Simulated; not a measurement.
## honeycomb AlN 6 layers, AA': dipole of the cell against applied field, fitted and tested on a withheld row

System: honeycomb AlN 6 layers, AA', 6 N and 6 Al in the cell. Cell as run: a = 3.252, b = 3.252, c = 28.588 Å, angles 90.0, 90.0, 120.0°, 12 atoms. From the study “6-layer honeycomb AlN (AA') in a perpendicular field”.

Method: plane-wave DFT, PBE-D3(BJ), built-in PAW; response to a field along the normal, atoms held. The program's warnings: xc potential rough in thin density. Semilocal functionals give gaps that are too small, and excitons are not included.

Computed values, one withheld:

| applied field (V/Å) | dipole of the cell (e·Å) |
| --- | --- |
| -0.1 | -0.0558 |
| 0 | 0.0000 |
| 0.1 | ? |
| 0.2 | 0.1117 |
| 0.3 | 0.1676 |

What dipole of the cell should the row at applied field = 0.1 V/Å hold? Fit a suitable law to the other rows.

**Law.** In a weak field the induced dipole is proportional to the field, so the points should lie on a straight line whose intercept is the permanent dipole. In symbols, p = c0 + c1 F, with dipole of the cell in e·Å.

**Fit.** Least squares on 4 rows: the means are 0.1 for F and 0.055875 for the value; the sums about the means are Sxx = 0.1 and Sxy = 0.05585. So c1 = Sxy/Sxx = 0.5585 and c0 = 0.055875 − c1 × 0.1 = 2.5000e-5.

| applied field (V/Å) | computed | fit | computed − fit |
| --- | --- | --- | --- |
| -0.1 | -0.0558 | -0.05583 | 0.00003 |
| 0 | 0.0000 | 0.00003 | -0.00003 |
| 0.2 | 0.1117 | 0.11173 | -0.00003 |
| 0.3 | 0.1676 | 0.16758 | 0.00002 |

The slope, 0.558 e Å²/V, is the response of the cell; times 14.40 eV Å it is a polarisability volume α of 8.04 Å³. Over the cell's area of 9.156 Å², 4πα/A = 11 Å, which in a slab model is d (1 − 1/ε).

**Prediction.** At applied field = 0.1 V/Å the law predicts 0.05588 e·Å. The computed value is 0.0558 e·Å, within one unit of its last digit of the prediction. The row lies between fitted rows, so this is an interpolation. The miss is of the size of the rounding of the printed values.

Wall times in the study that this comes from, which may hold more runs than are used here (PBE-D3(BJ), AlN, 12 atoms, k-mesh 18×18×1, cutoff 420 eV), all on 2 threads of Arm Neoverse V2, shared host:

| run | runs | wall time |
| --- | --- | --- |
| SCF, bands and DOS | 1 | 35 s |
| SCF and bands | 4 | 38 to 40 s each |

[Hosts, paths, dates, database ids (printed as entryN), source tags and the programs' standing remarks are cut or masked in the printed files.]

[Maps of the electrostatic potential energy from the program leave out the sawtooth potential of an applied field or a dipole correction, so their vacuum need not be flat; planar profiles and work functions include it.]
